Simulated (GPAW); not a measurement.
## STM contrast on 1T-CdCl2 monolayer

What would a tunnelling microscope show on 1T-CdCl2 monolayer?

Program: GPAW 26.7.0. Level of theory: GPAW, PAW setups; layer in a repeated cell with vacuum, relaxation of atoms and in-plane cell, in the first sound run; inputs show where later runs differ. Results are calculated unless marked as measured.

## Step 1: The starting structure

The cell holds 3 atoms: 2 Cl and 1 Cd. Its edges and angles: a = 3.910 Å, b = 3.910 Å, c = 15.789 Å, α = 90.0°, β = 90.0°, γ = 120.0°. Vacuum lies along c.

## Step 2: Relaxation

The atoms are relaxed first, since the surface dipole, and with it the work function, follows the positions of the outer layers.

File run.py:

```python
import json
import numpy as np
from ase import Atoms
from ase.filters import FrechetCellFilter
from ase.optimize import BFGS
from gpaw import GPAW, PW

slab = Atoms(
    ['Cl', 'Cd', 'Cl'],
    positions=[
        [1.95500, 1.12872, 7.00000],
        [0.00000, 0.00000, 7.89443],
        [-0.00000, 2.25744, 8.78885]],
    cell=[[3.91, 0.0, 0.0], [-1.955, 3.38616, 0.0], [0.0, 0.0, 15.7889]],
    pbc=[True, True, True])

slab.calc = GPAW(mode=PW(600), xc='PBE', kpts={'size': (9, 9, 1), 'gamma': True},
                 occupations={'name': 'fermi-dirac', 'width': 0.05}, nbands='160%',
                 convergence={'density': 1e-05}, maxiter=200,
                 symmetry={'tolerance': 1e-3}, txt='slab.txt')
result = {}
# The in-plane cell is free; stress needs a cell that repeats along all three vectors
path = []
opt = BFGS(FrechetCellFilter(slab, mask=[1, 1, 0, 0, 0, 1]), maxstep=0.2)
opt.attach(lambda: path.append((slab.get_potential_energy(), slab.positions.tolist(), slab.get_forces().tolist())))
result['relaxed'] = bool(opt.run(fmax=0.02, steps=45))
result['path'] = path
result['cell'] = slab.cell.tolist()
print('in-plane lattice', slab.cell.cellpar().round(4)[[0, 1, 5]])
energy = slab.get_potential_energy()
fermi = slab.calc.get_fermi_level()
v = slab.calc.get_electrostatic_potential().mean((0, 1)) - fermi
n = slab.calc.get_pseudo_density().mean((0, 1))
L = slab.cell[2, 2]
z = np.arange(len(v)) * L / len(v)
low, high = slab.positions[:, 2].min(), slab.positions[:, 2].max()
below, above = np.interp([low - 4.8, high + 4.8], z, v)
slopes = [np.interp(x, z, np.gradient(v, z)) for x in (low - 4.8, high + 4.8)]
eps = np.array([[slab.calc.get_eigenvalues(k, s) for k in range(len(slab.calc.get_ibz_k_points()))]
                for s in range(slab.calc.get_number_of_spins())]) - fermi
top, bottom = eps[eps < 0].max(), eps[eps > 0].min()
dipole = slab.get_dipole_moment()[2]
print(f'energy {energy:.4f} eV, Fermi level {fermi:.4f} eV, dipole {dipole:.5f} e A')
print(f'potential 4.8 A off the faces, from the Fermi level: lower {below:.4f} eV, upper {above:.4f} eV')
print(f'slope of the potential there: lower {slopes[0]:.5f}, upper {slopes[1]:.5f} eV/A')
print(f'nearest levels on the mesh: {top:.4f} and {bottom:.4f} eV')
print('magnetic moment', round(slab.get_magnetic_moment(), 3))
result.update(energy=energy, fermi=fermi, dipole=dipole, below=below, above=above, slopes=slopes, edges=[top, bottom],
              z=z.tolist(), v=v.tolist(), n=n.tolist(), positions=slab.positions.tolist(),
              forces=slab.get_forces(apply_constraint=False).tolist(), moments=slab.get_magnetic_moments().tolist())
json.dump(result, open('result.json', 'w'))
```

Launch:

```console
OMP_NUM_THREADS=1 OPENBLAS_NUM_THREADS=1 python run.py
```

Output:

```text
Step          Energy          fmax
BFGS:    0       -5.892117        3.969153
BFGS:    1       -6.634639        2.916591
BFGS:    2       -7.494414        1.147809
BFGS:    3       -7.607204        0.628132
BFGS:    4       -7.636478        0.491552
BFGS:    5       -7.657203        0.608174
BFGS:    6       -7.701400        0.716377
BFGS:    7       -7.759981        0.685135
BFGS:    8       -7.817105        0.450596
BFGS:    9       -7.849329        0.144930
BFGS:   10       -7.853020        0.009534
in-plane lattice [  3.8914   3.8914 120.    ]
energy -7.8530 eV, Fermi level -3.5034 eV, dipole -0.00053 e A
potential 4.8 A off the faces, from the Fermi level: lower 6.8390 eV, upper 6.8405 eV
slope of the potential there: lower -0.00045, upper -0.00043 eV/A
nearest levels on the mesh: -1.1832 and 2.7186 eV
magnetic moment 0.0
```

Wall time 4.2 min (1 thread of Intel Xeon Platinum 8375C at 2.90GHz (Ice Lake), shared host); peak memory 0.33 GiB.

Numbers from this step:

| Item | Value |
| --- | --- |
| dipole along the normal | -5.27e-4 e·Å |
| levels nearest the Fermi level on the mesh | -1.183, 2.719 eV from the Fermi level |

The electrostatic potential energy of an electron (without an applied field's), less the Fermi level, planar mean by z:

| z (Å) | electrostatic potential energy of an electron (without an applied field's), less the Fermi level, planar mean (eV) |
| --- | --- |
| 0.0 | 6.84 |
| 0.5 | 6.84 |
| 1.0 | 6.84 |
| 1.5 | 6.84 |
| 2.0 | 6.84 |
| 2.5 | 6.84 |
| 3.0 | 6.84 |
| 3.5 | 6.84 |
| 4.0 | 6.83 |
| 4.5 | 6.79 |
| 5.0 | 6.57 |
| 5.5 | 5.39 |
| 6.0 | -0.513 |
| 6.5 | -10.1 |
| 7.0 | -2.29 |
| 7.5 | -5.74 |
| 8.0 | -9.93 |
| 8.5 | -2.74 |
| 9.0 | -5.25 |
| 9.5 | -7.81 |
| 10.0 | 3.08 |
| 10.5 | 6.13 |
| 11.0 | 6.71 |
| 11.5 | 6.82 |
| 12.0 | 6.84 |
| 12.5 | 6.84 |
| 13.0 | 6.84 |
| 13.5 | 6.84 |
| 14.0 | 6.84 |
| 14.5 | 6.84 |
| 15.0 | 6.84 |
| 15.5 | 6.84 |

Pseudo valence density, planar mean against z:

```
z (Å)  pseudo valence density, planar mean (e/Å³)
 0.00                                           0
 0.35                                           0
 0.88                                           0
 1.23                                           0
 1.75                                           0
 2.11                                      9.8e-7
 2.46                                      3.4e-6
 2.98                                      2.0e-5
 3.33                                      6.3e-5
 3.86                                      3.6e-4
 4.21                                     0.00116
 4.56                                     0.00375
 5.09                                      0.0225
 5.44                                      0.0733
 5.96                                       0.297
 6.32                                       0.353
 6.67                                       0.393
 7.19                                       0.367
 7.54                                       0.574
 8.07                                       0.802
 8.42                                       0.418
 8.95                                       0.404
 9.30                                       0.352
 9.65                                       0.356
10.18                                       0.127
10.53                                      0.0409
11.05                                     0.00679
11.40                                     0.00208
11.75                                      6.4e-4
12.28                                      1.1e-4
12.63                                      3.5e-5
13.16                                      6.4e-6
13.51                                      2.1e-6
13.86                                           0
14.39                                           0
14.74                                           0
15.26                                           0
15.61                                           0
```

The relaxation lowered the energy of the cell by 1.96 eV (energies extrapolated to zero smearing; the optimiser's log prints free energies). The largest force left on a free atom is 0.0068 eV/Å.

## Step 3: The slab's potential

The work function is the vacuum plateau of the electrostatic potential less the Fermi level; a dipole layer lets the two faces have plateaus of their own.

This step: GPAW, PAW setups; slab in vacuum (GPAW 26.7.0).

The cell differs from the one that the last finished run ended in (c 15.789 → 16.883 Å).

File run.py:

```python
import json
import numpy as np
from ase import Atoms
from ase.dft.stm import STM
from gpaw import GPAW, PW

slab = Atoms(
    ['Cl', 'Cd', 'Cl'],
    positions=[
        [1.94569, 1.12334, 7.00000],
        [-0.00000, -0.00000, 8.44155],
        [-0.00000, 2.24669, 9.88309]],
    cell=[[3.89137, -0.0, 0.0], [-1.94569, 3.37003, 0.0], [0.0, 0.0, 16.8831]],
    pbc=[True, True, False])

slab.calc = GPAW(mode=PW(400), xc='PBE', kpts={'size': (9, 9, 1), 'gamma': True},
                 occupations={'name': 'fermi-dirac', 'width': 0.05}, nbands='160%',
                 convergence={'density': 1e-05}, maxiter=200,
                 poissonsolver={'dipolelayer': 'xy'},
                 symmetry={'tolerance': 1e-3}, txt='slab.txt')
result = {}
energy = slab.get_potential_energy()
fermi = slab.calc.get_fermi_level()
v = slab.calc.get_electrostatic_potential().mean((0, 1)) - fermi
n = slab.calc.get_pseudo_density().mean((0, 1))
L = slab.cell[2, 2]
z = np.arange(len(v)) * L / len(v)
low, high = slab.positions[:, 2].min(), slab.positions[:, 2].max()
below, above = np.interp([low - 4.8, high + 4.8], z, v)
slopes = [np.interp(x, z, np.gradient(v, z)) for x in (low - 4.8, high + 4.8)]
eps = np.array([[slab.calc.get_eigenvalues(k, s) for k in range(len(slab.calc.get_ibz_k_points()))]
                for s in range(slab.calc.get_number_of_spins())]) - fermi
top, bottom = eps[eps < 0].max(), eps[eps > 0].min()
dipole = slab.get_dipole_moment()[2]
print(f'energy {energy:.4f} eV, Fermi level {fermi:.4f} eV, dipole {dipole:.5f} e A')
print(f'potential 4.8 A off the faces, from the Fermi level: lower {below:.4f} eV, upper {above:.4f} eV')
print(f'slope of the potential there: lower {slopes[0]:.5f}, upper {slopes[1]:.5f} eV/A')
print(f'nearest levels on the mesh: {top:.4f} and {bottom:.4f} eV')
print('magnetic moment', round(slab.get_magnetic_moment(), 3))
result.update(energy=energy, fermi=fermi, dipole=dipole, below=below, above=above, slopes=slopes, edges=[top, bottom],
              z=z.tolist(), v=v.tolist(), n=n.tolist(), positions=slab.positions.tolist(),
              forces=slab.get_forces(apply_constraint=False).tolist(), moments=slab.get_magnetic_moments().tolist())

# Images need the states of the whole zone, up to time reversal
slab.calc = slab.calc.fixed_density(symmetry={'point_group': False}, txt='states.txt', nbands='250%',
                                    convergence={'bands': 'CBM+1.8'})
stm = STM(slab)
result['stm'] = []
for bias in [-2.0, -1.0, 1.5]:
    height = high + 3.0
    current = stm.get_averaged_current(bias, height)
    x, y, h = stm.scan(bias, current)
    i, f = divmod(height / L * stm.ldos.shape[2], 1)
    I = abs((1 - f) * stm.ldos[:, :, int(i)] + f * stm.ldos[:, :, int(i) + 1])
    print(f'bias {bias} V: mean current at 3.0 A {current:.4e}, corrugation {np.ptp(h):.4f} A')
    result['stm'].append(dict(bias=bias, current=current, h=(h - high).tolist(), I=I.tolist()))
json.dump(result, open('result.json', 'w'))
```

Output:

```text
energy -7.6898 eV, Fermi level -2.6700 eV, dipole -0.00016 e A
potential 4.8 A off the faces, from the Fermi level: lower 5.7904 eV, upper 5.7915 eV
slope of the potential there: lower -0.00003, upper 0.00003 eV/A
nearest levels on the mesh: -2.2318 and 1.6671 eV
magnetic moment 0.0
bias -2.0 V: mean current at 3.0 A 0.0000e+00, corrugation 0.0000 A
bias -1.0 V: mean current at 3.0 A 0.0000e+00, corrugation 0.0000 A
bias 1.5 V: mean current at 3.0 A 0.0000e+00, corrugation 0.0000 A
```

Run time: 50 s. Hardware: 1 thread; peak memory 0.34 GiB.

Numbers from this step:

```
dipole along the normal                    : -1.57e-4 e·Å
levels nearest the Fermi level on the mesh : -2.232, 1.667 eV from the Fermi level
upper work function                        : 5.791 eV
lower work function                        : 5.790 eV
upper ionisation energy                    : 8.023 eV
```

Table of electrostatic potential energy of an electron (without an applied field's), less the Fermi level, planar mean by z:

z (Å), electrostatic potential energy of an electron (without an applied field's), less the Fermi level, planar mean (eV) and a bar from the least value:
```
      0.0        5.8 ##############################
      0.5        5.8 ##############################
      1.0        5.8 ##############################
      1.5        5.8 ##############################
      2.0        5.8 ##############################
      2.5        5.8 ##############################
      3.0        5.8 ##############################
      3.5        5.8 ##############################
      4.0        5.8 ##############################
      4.5        5.8 ##############################
      5.0        5.7 ##############################
      5.5        5.6 ##############################
      6.0        4.6 ############################
      6.5       -0.6 ###################
      7.0      -11.0 
      7.5       -3.7 #############
      8.0       -6.0 #########
      8.5      -11.2 
      9.0       -4.4 ############
      9.5       -5.4 ##########
     10.0       -9.8 ###
     10.5        1.4 ######################
     11.0        5.0 #############################
     11.5        5.6 ##############################
     12.0        5.8 ##############################
     12.5        5.8 ##############################
     13.0        5.8 ##############################
     13.5        5.8 ##############################
     14.0        5.8 ##############################
     14.5        5.8 ##############################
     15.0        5.8 ##############################
     15.5        5.8 ##############################
     16.0        5.8 ##############################
     16.5        5.8 ##############################
```

Table of pseudo valence density, planar mean by z:

```csv
z (Å),"pseudo valence density, planar mean (e/Å³)"
0.00,0
0.63,0
1.06,0
1.69,0
2.32,0
2.95,3.5e-6
3.38,1.3e-5
4.01,9.6e-5
4.64,7.9e-4
5.28,0.00661
5.70,0.0280
6.33,0.204
6.96,0.346
7.39,0.404
8.02,0.496
8.65,0.757
9.29,0.373
9.71,0.385
10.34,0.311
10.97,0.0569
11.40,0.0136
12.03,0.00159
12.66,1.9e-4
13.30,2.3e-5
13.72,5.7e-6
14.35,1.2e-6
14.98,0
15.62,0
16.04,0
16.67,0
```

The layer is gapped, so the Fermi level lies somewhere inside the gap, set by smearing and numerics, and these work functions are no property of the material; the band edges below the vacuum level are. The potential is flat to 2.9e-5 eV/Å where it is read, so the vacuum is wide enough. At -2, -1 and 1.5 V the search found no usable constant-current contour near the set height, since the window lies inside the gap and carries no current, so the printed corrugation is no image; it is left out.

## Step 4: A changed run

One more run, with changed settings.

run.py, as its differences from that of step 3:

```diff
@@ -3,3 +3,2 @@
 from ase import Atoms
-from ase.dft.stm import STM
 from gpaw import GPAW, PW
@@ -16,4 +15,4 @@
 slab.calc = GPAW(mode=PW(400), xc='PBE', kpts={'size': (9, 9, 1), 'gamma': True},
-                 occupations={'name': 'fermi-dirac', 'width': 0.05}, nbands='160%',
-                 convergence={'density': 1e-05}, maxiter=200,
+                 occupations={'name': 'fermi-dirac', 'width': 1.0}, nbands='160%',
+                 convergence={'density': 1e-05}, maxiter=75,
                  poissonsolver={'dipolelayer': 'xy'},
@@ -42,16 +41,2 @@
               forces=slab.get_forces(apply_constraint=False).tolist(), moments=slab.get_magnetic_moments().tolist())
-
-# Images need the states of the whole zone, up to time reversal
-slab.calc = slab.calc.fixed_density(symmetry={'point_group': False}, txt='states.txt', nbands='250%',
-                                    convergence={'bands': 'CBM+1.8'})
-stm = STM(slab)
-result['stm'] = []
-for bias in [-2.0, -1.0, 1.5]:
-    height = high + 3.0
-    current = stm.get_averaged_current(bias, height)
-    x, y, h = stm.scan(bias, current)
-    i, f = divmod(height / L * stm.ldos.shape[2], 1)
-    I = abs((1 - f) * stm.ldos[:, :, int(i)] + f * stm.ldos[:, :, int(i) + 1])
-    print(f'bias {bias} V: mean current at 3.0 A {current:.4e}, corrugation {np.ptp(h):.4f} A')
-    result['stm'].append(dict(bias=bias, current=current, h=(h - high).tolist(), I=I.tolist()))
 json.dump(result, open('result.json', 'w'))
```

Output:

```text
energy -7.1591 eV, Fermi level -2.1911 eV, dipole -0.00016 e A
potential 4.8 A off the faces, from the Fermi level: lower 5.4063 eV, upper 5.4074 eV
slope of the potential there: lower -0.02679, upper 0.02679 eV/A
nearest levels on the mesh: -2.9049 and 1.0672 eV
magnetic moment 0.0
```

Elapsed: 20 s, on 1 thread; peak memory 0.19 GiB.

The run finished. A setting was moved off its sound value on purpose, so it serves as a test and not as the result.

The fault put into the input: a smearing of electronvolts (width = 1.0).

## Step 5: What came out

```yaml
work_function_both_faces_fermi_level_placed_in_the_gap_by_the_smearing: 5.79 eV
ionisation_energy_from_the_upper_face_highest_filled_level_on_the_mesh: 8.02 eV
electron_affinity_from_the_upper_face_lowest_empty_kohn_sham_level_on_the_mesh: 4.12 eV
dipole_along_the_normal: -1.6e-4 e Å, near the numerical noise
```

In words: With plane waves and PBE the ionisation energy from the upper face is 8.02 eV and the Kohn-Sham electron affinity 4.12 eV. The levels nearest the Fermi level on the mesh lie 3.90 eV apart, so the slab is gapped there: the smearing puts the Fermi level inside the gap, and from either face the ionisation energy is the work function plus 2.2 eV. Both are Kohn-Sham levels on the mesh, and semilocal gaps are too small, so the affinity tends to come out too large and the ionisation energy too small. The layer's cell and atoms come from the relaxation; spin-orbit coupling and temperature are left out.

[Logs are printed without paths, hosts, clocks, repeated set-up lines and the standing remarks that a program may print on its own settings, such as how far it seeks lower states.]

[Hosts, paths, dates, database ids (printed as entryN), source tags and the programs' standing remarks are cut or masked in the printed files.]
